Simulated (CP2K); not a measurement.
# Near-edge X-ray absorption of pyrazine by TDDFT

Aim: the absorption lines of gas-phase pyrazine (N K edge), atom by atom, and how they depend on functional, basis and the core-level correction.

Calculated with CP2K 2026.2; linear-response TDDFT with core-valence separation, all-electron GAPW.

## 1. The starting structure

Bond lengths: C1–C2 1.385 Å, C2–N3 1.353 Å, N3–C4 1.353 Å, C4–C5 1.385 Å, C1–N6 1.353 Å, C5–N6 1.353 Å, C1–H7 1.084 Å, C2–H8 1.084 Å, C4–H9 1.084 Å, C5–H10 1.084 Å. Angles: C1–C2–N3 122.4°, C1–C2–H8 121.5°, N3–C2–H8 116.1°, C2–C1–N6 122.4°, C2–C1–H7 121.5°, N6–C1–H7 116.1°, C2–N3–C4 115.2°, N3–C4–C5 122.4°, N3–C4–H9 116.1°, C5–C4–H9 121.5°, C4–C5–N6 122.4°, C4–C5–H10 121.5°, N6–C5–H10 116.1°, C1–N6–C5 115.2°.

## 2. Geometry

The start structure is a rough guess, built from the bonding pattern.

File run.inp:

```
&GLOBAL
  PROJECT mol
  RUN_TYPE GEO_OPT
  PRINT_LEVEL LOW
  PREFERRED_DIAG_LIBRARY SCALAPACK
&END GLOBAL
&MOTION
  &GEO_OPT
    OPTIMIZER BFGS
    MAX_ITER 60
    MAX_FORCE 6.0E-4
    MAX_DR 6.0E-3
    RMS_DR 3.0E-3
  &END GEO_OPT
&END MOTION
&FORCE_EVAL
  &DFT
    BASIS_SET_FILE_NAME BASIS_MOLOPT_UZH
    POTENTIAL_FILE_NAME POTENTIAL_UZH
    CHARGE 0
    &MGRID
      CUTOFF 320
      REL_CUTOFF 40
    &END MGRID
    &SCF
      EPS_SCF 1.0E-6
      MAX_SCF 60
    &END SCF
    &XC
      &XC_FUNCTIONAL PBE
      &END XC_FUNCTIONAL
    &END XC
  &END DFT
  &SUBSYS
    &CELL
      ABC 12 12 12
      PERIODIC XYZ
    &END CELL
    &TOPOLOGY
      &CENTER_COORDINATES
      &END CENTER_COORDINATES
    &END TOPOLOGY
    &COORD
      C     1.109200   -0.743000    0.036900
      C     1.171600    0.640700    0.020900
      N     0.063900    1.416300   -0.016400
      C    -1.109200    0.743000   -0.036900
      C    -1.171600   -0.640700   -0.020900
      N    -0.063900   -1.416300    0.016400
      H     2.006200   -1.350500    0.066800
      H     2.119800    1.165500    0.037700
      H    -2.006200    1.350500   -0.066800
      H    -2.119800   -1.165500   -0.037700
    &END COORD
    &KIND C
      BASIS_SET TZV2P-MOLOPT-PBE-GTH-q4
      POTENTIAL GTH-PBE-q4
    &END KIND
    &KIND N
      BASIS_SET TZV2P-MOLOPT-PBE-GTH-q5
      POTENTIAL GTH-PBE-q5
    &END KIND
    &KIND H
      BASIS_SET TZV2P-MOLOPT-PBE-GTH-q1
      POTENTIAL GTH-PBE-q1
    &END KIND
  &END SUBSYS
&END FORCE_EVAL
```

The run is started by

```sh
> OMP_NUM_THREADS=4 cp2k.psmp -i run.inp -o run.out
```

Numbers of over 12 decimals in the logs are rounded to 6 here.

The program printed:

```text
 [... set-up and first SCF ...]
    13 DIIS/Diag.  0.11E-05    0.8     0.00000069       -44.9883410439 -2.58E-11
  *** SCF run converged in    13 steps ***
  Electronic density on regular grids:        -30.0000000001       -0.0000000001
  Core density on regular grids:               29.9999999980       -0.0000000020
  Total charge density on r-space grids:       -0.0000000021
  Total charge density g-space grids:          -0.0000000021
  Overlap energy of the core charge distribution:               2.30236e-06
[...]
Total charge density on r-space grids:       -0.0000000020
  Total charge density g-space grids:          -0.0000000020
  Overlap energy of the core charge distribution:               1.89896e-06
  Self energy of the core charge distribution:               -108.647102
  Core Hamiltonian energy:                                     33.139718
  Hartree energy:                                              43.902901
  Exchange-correlation energy:                                -13.384645
  Total energy:                                               -44.989126
 ENERGY| Total FORCE_EVAL ( QS ) energy [hartree]            -44.989126
```

The job ended after 52 s (4 threads of Arm Neoverse V1, shared host; peak memory 1.1 GiB; 2.3 min of CPU time).

The optimisation converged. Bond lengths (Å): C1–C2 1.398, C1–N6 1.342, C2–N3 1.343, N3–C4 1.342, C4–C5 1.398, C5–N6 1.343, C–H 1.093.

## 3. N K edge, PBEh(45%), aug-cc-pVDZ

One atom of each bonding pattern is excited: N3 (bonded to 2 C), counted 2 times.

File run.inp:

```
&GLOBAL
  PROJECT mol
  RUN_TYPE ENERGY
  PRINT_LEVEL LOW
  PREFERRED_DIAG_LIBRARY SCALAPACK
&END GLOBAL
&FORCE_EVAL
  &DFT
    BASIS_SET_FILE_NAME EMSL_BASIS_SETS
    POTENTIAL_FILE_NAME POTENTIAL
    AUTO_BASIS RI_XAS MEDIUM
    CHARGE 0
    &MGRID
      CUTOFF 300
      REL_CUTOFF 50
      NGRIDS 5
    &END MGRID
    &QS
      METHOD GAPW
    &END QS
    &POISSON
      PERIODIC NONE
      PSOLVER WAVELET
    &END POISSON
    &SCF
      SCF_GUESS ATOMIC
      EPS_SCF 1.0E-07
      MAX_SCF 60
    &END SCF
    &XC
      &XC_FUNCTIONAL
        &HYB_GGA_XC_PBEH
          _BETA 0.45
        &END HYB_GGA_XC_PBEH
      &END XC_FUNCTIONAL
      &HF
        FRACTION 0.45
        &MEMORY
          MAX_MEMORY 6000
        &END MEMORY
      &END HF
    &END XC
    &XAS_TDP
      &DONOR_STATES
        DEFINE_EXCITED BY_INDEX
        ATOM_LIST 3
        STATE_TYPES 1s
        N_SEARCH 6
        LOCALIZE
      &END DONOR_STATES
      TAMM_DANCOFF T
      N_EXCITED 30
      GRID N 150 200
      &KERNEL
        RI_REGION 3
        &XC_FUNCTIONAL
          &HYB_GGA_XC_PBEH
            _BETA 0.45
          &END HYB_GGA_XC_PBEH
        &END XC_FUNCTIONAL
        &EXACT_EXCHANGE
          FRACTION 0.45
        &END EXACT_EXCHANGE
      &END KERNEL
    &END XAS_TDP
    &LOCALIZE
    &END LOCALIZE
  &END DFT
  &SUBSYS
    &CELL
      ABC 13 13 13
      PERIODIC NONE
    &END CELL
    &TOPOLOGY
      &CENTER_COORDINATES
      &END CENTER_COORDINATES
    &END TOPOLOGY
    &COORD
      C     1.106434   -0.746734    0.040622
      C     1.165447    0.650305    0.017777
      N     0.059523    1.411278   -0.025549
      C    -1.106434    0.746734   -0.040622
      C    -1.165447   -0.650305   -0.017777
      N    -0.059523   -1.411278    0.025549
      H     2.016957   -1.350186    0.070492
      H     2.126305    1.170465    0.035292
      H    -2.016957    1.350186   -0.070492
      H    -2.126305   -1.170465   -0.035292
    &END COORD
    &KIND C
      BASIS_SET aug-cc-pVDZ
      POTENTIAL ALL
    &END KIND
    &KIND N
      BASIS_SET aug-cc-pVDZ
      POTENTIAL ALL
    &END KIND
    &KIND H
      BASIS_SET aug-cc-pVDZ
      POTENTIAL ALL
    &END KIND
  &END SUBSYS
&END FORCE_EVAL
```

The program printed:

```text
[banner, memory and clock lines left out]
 [... set-up lines ...]
 [... banner ...]
 TOTAL NUMBERS AND MAXIMUM NUMBERS
  Total number of            - Atomic kinds:                                   3
                             - Atoms:                                         10
                             - Shell sets:                                    68
                             - Shells:                                        74
                             - Primitive Cartesian functions:                130
                             - Cartesian basis functions:                    186
                             - Spherical basis functions:                    174
  Maximum angular momentum of the orbital basis functions:                     2
 SCF PARAMETERS         Density guess:                                    ATOMIC
                        max_scf:                                              60
                        max_scf_history:                                       0
                        max_diis:                                              4
                        eps_scf:                                        1.00E-07
                        eps_scf_history:                                0.00E+00
                        eps_diis:                                       1.00E-01
                        eps_eigval:                                     1.00E-05
                        level_shift [a.u.]:                             0.000000
                        Mixing method:                           DIRECT_P_MIXING
                        No outer SCF
 Extrapolation method: initial_guess
 Number of electrons:                                                         42
 Number of occupied orbitals:                                                 21
 Number of molecular orbitals:                                                21
 Number of orbital functions:                                                174
 Number of independent orbital functions:                                    174
 SCF WAVEFUNCTION OPTIMIZATION
  Step     Update method      Time    Convergence         Total energy    Change
     1 P_Mix/Diag. 0.40E+00    7.9     0.40792390      -265.8831133359 -2.66E+02
     2 P_Mix/Diag. 0.40E+00    1.9     0.19068345      -264.9358340447  9.47E-01
     3 P_Mix/Diag. 0.40E+00    1.9     0.11067782      -264.5028581232  4.33E-01
     4 P_Mix/Diag. 0.40E+00    1.9     0.09064682      -264.2941279138  2.09E-01
     5 DIIS/Diag.  0.66E-02    1.9     0.10301615      -264.1878844565  1.06E-01
     6 P_Mix/Diag. 0.40E+00    1.9     0.00235859      -264.0567025664  1.31E-01
     7 DIIS/Diag.  0.26E-03    1.9     0.00278119      -264.0567098255 -7.26E-06
     8 DIIS/Diag.  0.29E-03    1.9     0.00065673      -264.0567221633 -1.23E-05
     9 DIIS/Diag.  0.76E-03    2.0     0.00109667      -264.0567208597  1.30E-06
    10 DIIS/Diag.  0.32E-04    1.9     0.00003594      -264.0567224309 -1.57E-06
    11 DIIS/Diag.  0.27E-04    2.0     0.00003229      -264.0567224316 -7.15E-10
    12 DIIS/Diag.  0.32E-05    1.9     0.00000206      -264.0567224329 -1.27E-09
    13 DIIS/Diag.  0.14E-05    1.9     0.00000089      -264.0567224329 -1.71E-11
    14 DIIS/Diag.  0.11E-05    1.8     0.00000040      -264.0567224329 -1.25E-12
    15 DIIS/Diag.  0.16E-06    1.8     0.00000011      -264.0567224329 -9.66E-13
    16 DIIS/Diag.  0.12E-07    1.8     0.00000002      -264.0567224329 -5.68E-14
  *** SCF run converged in    16 steps ***
  Electronic density on regular grids:        -30.8097581717       11.1902418283
  Core density on regular grids:               42.0000000000       -0.0000000000
  Hard and soft densities (Lebedev):         -212.8203953531     -201.6301532282
  Total Rho_soft + Rho1_hard - Rho1_soft      -42.0000002966
  Total charge density (r-space):              -0.0000002966
  Total Rho_soft + Rho0_soft (g-space):        -0.0000003556
  Overlap energy of the core charge distribution:               6.9972e-06
  Self energy of the core charge distribution:               -217.692036
  Core Hamiltonian energy:                                    -42.394199
  Hartree energy:                                              82.969519
  Exchange-correlation energy:                                 -8.211325
  Hartree-Fock Exchange energy:                               -15.884008
  GAPW| Exc from hard and soft atomic rho1:                   -12.558810
  GAPW| local Eh = 1 center integrals:                        -50.285871
  Total energy:                                              -264.056722
  !===========================================================================!
  !                              XAS TDP                                      !
  !    Starting TDDFPT driven X-rays absorption spectroscopy calculations     !
  !===========================================================================!
  # Create and initialize the XAS_TDP environment
 LOCALIZE| The spread relative to a set of orbitals is computed
 LOCALIZE| Orbitals to be localized: Those with index between          1 and        6
 LOCALIZE| Spread defined by the Berry phase operator
 LOCALIZE| Optimal unitary transformation generated by Jacobi algorithm
  XAS_TDP| Reference calculation: Restricted Closed-Shell Kohn-Sham
  XAS_TDP| Tamm-Dancoff Approximation (TDA): On
  XAS_TDP| Transition Dipole Representation: VELOCITY
  XAS_TDP| EPS_PGF_XAS: 1.0E-05 (= EPS_PGF_ORB)
  XAS_TDP| EPS_FILTER: 1.0E-10
  XAS_TDP| Radial Grid(s) Info: Kind,  na,  nr
                                   N, 150, 200
  XAS_TDP| RI Region's Radius:  3.00 Ang
  XAS_TDP| XC Kernel Functional(s) used for the kernel:
 [... set-up lines ...]
  XAS_TDP| Exact Exchange Kernel: Yes
  EXACT_EXCHANGE| Scale: 0.450
  EXACT_EXCHANGE| Potential : Coulomb
  EXACT_EXCHANGE| EPS_SCREENING: 1.0E-08
  XAS_TDP| Overlap matrix occupation:  1.00
  # Localizing core orbitals for better identification
    Spread Functional     sum_in -w_i ln(|z_in|^2)    sum_in w_i(1-|z_in|^2)
                          sum_in w_i(1-|z_in|^2)/n
    Initial Spread (Berry) :                42.6526621133       36.0571816667
                                             6.0095302778
    Localization by iterative Jacobi rotation
    Localization  for spin   1 converged in      4 iterations
    Spread Functional     sum_in -w_i ln(|z_in|^2)    sum_in w_i(1-|z_in|^2)
                          sum_in w_i(1-|z_in|^2)/n
    Total Spread (Berry) :                   0.5355044188        0.5349726522
                                             0.0891621087
  # Diagonalize localized MOs wrt the KS matrix in the subspace of each excited
    atom for better donor state identification.
  # Assign the relevant subset of the    6  lowest energy MOs to excited atoms
                    Associated    Associated        Distance to   MO spread (Ang^2)
  Spin  MO index    atom index     atom kind    MO center (Ang)   -w_i ln(|z_ij|^2)
     1         1             3             N          1.834E-04           1.985E-02
  # Integrating the xc kernel on the atomic grids ...
      Excited atom, natoms in RI_REGION:
                 3                    8
  # Computing the RI 3-center Coulomb integrals ...
  # Computing the RI 3-center Exchange integrals for batch    1(/   1) of 1 atoms of kind: N
  # Start of calculations for donor state of type 1s for atom   3 of kind N
    The following localized MO(s) have been associated with the donor state(s)
    based on the overlap with the components of a minimal STO basis:
                                             Spin   MO index     overlap(sum)
                                                1          1          0.99127
    The next best overlap for spin 1 is 0.00000 for MO with index    1
    Mulliken population analysis retricted to the associated MO(s) yields:
                                                  Spin  MO index     charge
                                                     1         1      0.991
    Calculations done:
    First singlet XAS excitation energy (eV):                394.515246
  !===========================================================================!
  !     End of TDDFPT driven X-rays absorption spectroscopy calculations      !
  !===========================================================================!
 ENERGY| Total FORCE_EVAL ( QS ) energy [hartree]           -264.056722
```

Elapsed: 41 s, on 4 threads; peak memory 2 GiB; 1.9 min of CPU time.

174 basis functions. The leading line of an atom is its first one with 35 % of the strongest within 2.5 eV of its lowest line over the strength cut. The first lines with a strength over 0.0015, states within 0.01 eV together:

```
                       atom  energy (eV)  states  strength, one atom
N3 (bonded to 2 C), 2 alike       394.51       1              0.0540
                                  400.65       1              0.0020
                                  401.59       1              0.0065
                                  402.45       1              0.0049
                                  402.46       1              0.0021
                                  402.75       1              0.0028
                                  403.09       1              0.0081
```

On this uncorrected scale the thresholds (GW2X ionisation energy less its shift, from the run below) lie at N3 401.3 eV; lines above them are discretised continuum.

Broadened with Gaussians of full width 0.5 eV, alike atoms added (oscillator strength per eV; rows of zeros left out):

| E (eV) | sum |
| --- | --- |
| 394.00 | 0.011 |
| 394.25 | 0.093 |
| 394.50 | 0.201 |
| 394.75 | 0.110 |
| 395.00 | 0.015 |
| 395.25 | 0.001 |
| 400.25 | 0.001 |
| 400.50 | 0.006 |
| 400.75 | 0.009 |
| 401.00 | 0.007 |
| 401.25 | 0.011 |
| 401.50 | 0.023 |
| 401.75 | 0.019 |
| 402.00 | 0.007 |
| 402.25 | 0.018 |
| 402.50 | 0.032 |
| 402.75 | 0.035 |
| 403.00 | 0.058 |
| 403.25 | 0.054 |
| 403.50 | 0.034 |
| 403.75 | 0.035 |
| 404.00 | 0.019 |
| 404.25 | 0.040 |
| 404.50 | 0.113 |
| 404.75 | 0.105 |
| 405.00 | 0.030 |
| 405.25 | 0.018 |
| 405.50 | 0.023 |
| 405.75 | 0.014 |
| 406.00 | 0.008 |

## 4. GW2X correction, N K edge

Changed: GW2X switched on. The orbitals of the earlier run with this functional and basis are copied in, so most of the SCF is skipped.

Changes to run.inp since step 3:

```diff
@@ -25,3 +25,3 @@
     &SCF
-      SCF_GUESS ATOMIC
+      SCF_GUESS RESTART
       EPS_SCF 1.0E-07
@@ -64,2 +64,4 @@
       &END KERNEL
+      &GW2X
+      &END GW2X
     &END XAS_TDP
```

The program printed:

```text
 [... SCF ...]
 Total energy:                                              -264.056722
 [...]
  # Start of calculations for donor state of type 1s for atom   3 of kind N
    The following localized MO(s) have been associated with the donor state(s)
    based on the overlap with the components of a minimal STO basis:
                                             Spin   MO index     overlap(sum)
                                                1          1          0.99127
    The next best overlap for spin 1 is 0.00000 for MO with index    1
    Mulliken population analysis retricted to the associated MO(s) yields:
                                                  Spin  MO index     charge
                                                     1         1      0.991
    - GW2X correction for donor MO with spin  1 and MO index    1:
                             iteration                convergence (eV)
                                     1                       13.834228
                                     2                        3.889519
                                     3                        0.103013
                                     4                        0.000059
      Final GW2X shift for this donor MO (eV):   4.962241
    Calculations done:
    First singlet XAS excitation energy (eV):                399.477488
    Ionization potentials for XPS (GW2X):                    406.231506
  !===========================================================================!
  !     End of TDDFPT driven X-rays absorption spectroscopy calculations      !
  !===========================================================================!
 ENERGY| Total FORCE_EVAL ( QS ) energy [hartree]           -262.700375
```

Run time: 14 s. Hardware: 4 threads; peak memory 1.9 GiB; 39 s of CPU time.

The closing ENERGY line (-262.700 Ha) differs from the SCF total energy (-264.057 Ha); it is printed after the GW2X step and isn't used here.

Against PBEh(45%) in aug-cc-pVDZ, the leading line moves by +4.97 eV, to 399.48 eV.

| atom | GW2X shift (eV) | core ionisation energy (eV) | leading line (eV) | term value (eV) |
| --- | --- | --- | --- | --- |
| N3 | 4.96 | 406.23 | 399.48 | 6.75 |

## 5. Another functional, N K edge

Changed: functional from PBEh(45%) to BHandHLYP.

Changes to run.inp since step 3:

```diff
@@ -31,8 +31,7 @@
       &XC_FUNCTIONAL
-        &HYB_GGA_XC_PBEH
-          _BETA 0.45
-        &END HYB_GGA_XC_PBEH
+        &HYB_GGA_XC_BHANDHLYP
+        &END HYB_GGA_XC_BHANDHLYP
       &END XC_FUNCTIONAL
       &HF
-        FRACTION 0.45
+        FRACTION 0.5
         &MEMORY
@@ -56,8 +55,7 @@
         &XC_FUNCTIONAL
-          &HYB_GGA_XC_PBEH
-            _BETA 0.45
-          &END HYB_GGA_XC_PBEH
+          &HYB_GGA_XC_BHANDHLYP
+          &END HYB_GGA_XC_BHANDHLYP
         &END XC_FUNCTIONAL
         &EXACT_EXCHANGE
-          FRACTION 0.45
+          FRACTION 0.5
         &END EXACT_EXCHANGE
```

The program printed:

```text
 [... SCF ...]
 Total energy:                                              -264.187627
 [...]
  # Start of calculations for donor state of type 1s for atom   3 of kind N
    The following localized MO(s) have been associated with the donor state(s)
    based on the overlap with the components of a minimal STO basis:
                                             Spin   MO index     overlap(sum)
                                                1          1          0.99126
    The next best overlap for spin 1 is 0.00000 for MO with index    1
    Mulliken population analysis retricted to the associated MO(s) yields:
                                                  Spin  MO index     charge
                                                     1         1      0.991
    Calculations done:
    First singlet XAS excitation energy (eV):                396.707457
  !===========================================================================!
  !     End of TDDFPT driven X-rays absorption spectroscopy calculations      !
  !===========================================================================!
 ENERGY| Total FORCE_EVAL ( QS ) energy [hartree]           -264.187627
```

The job ended after 42 s (4 threads; peak memory 2 GiB; 1.9 min of CPU time).

Against PBEh(45%) in aug-cc-pVDZ, the leading line moves by +2.20 eV, to 396.71 eV; the strength of N3's goes from 0.0540 to 0.0574. The next line of N3 over the strength cut lies 6.32 eV higher, against 6.14.

(Part 1 of 2 ends here.)

[Banner, clock and machine lines of the logs are left out without a mark of their own.]

[Logs are printed without paths, hosts, clocks, repeated set-up lines and the standing remarks that a program may print on its own settings, such as how far it seeks lower states.]

[Hosts, paths, dates, database ids (printed as entryN), source tags and the programs' standing remarks are cut or masked in the printed files.]
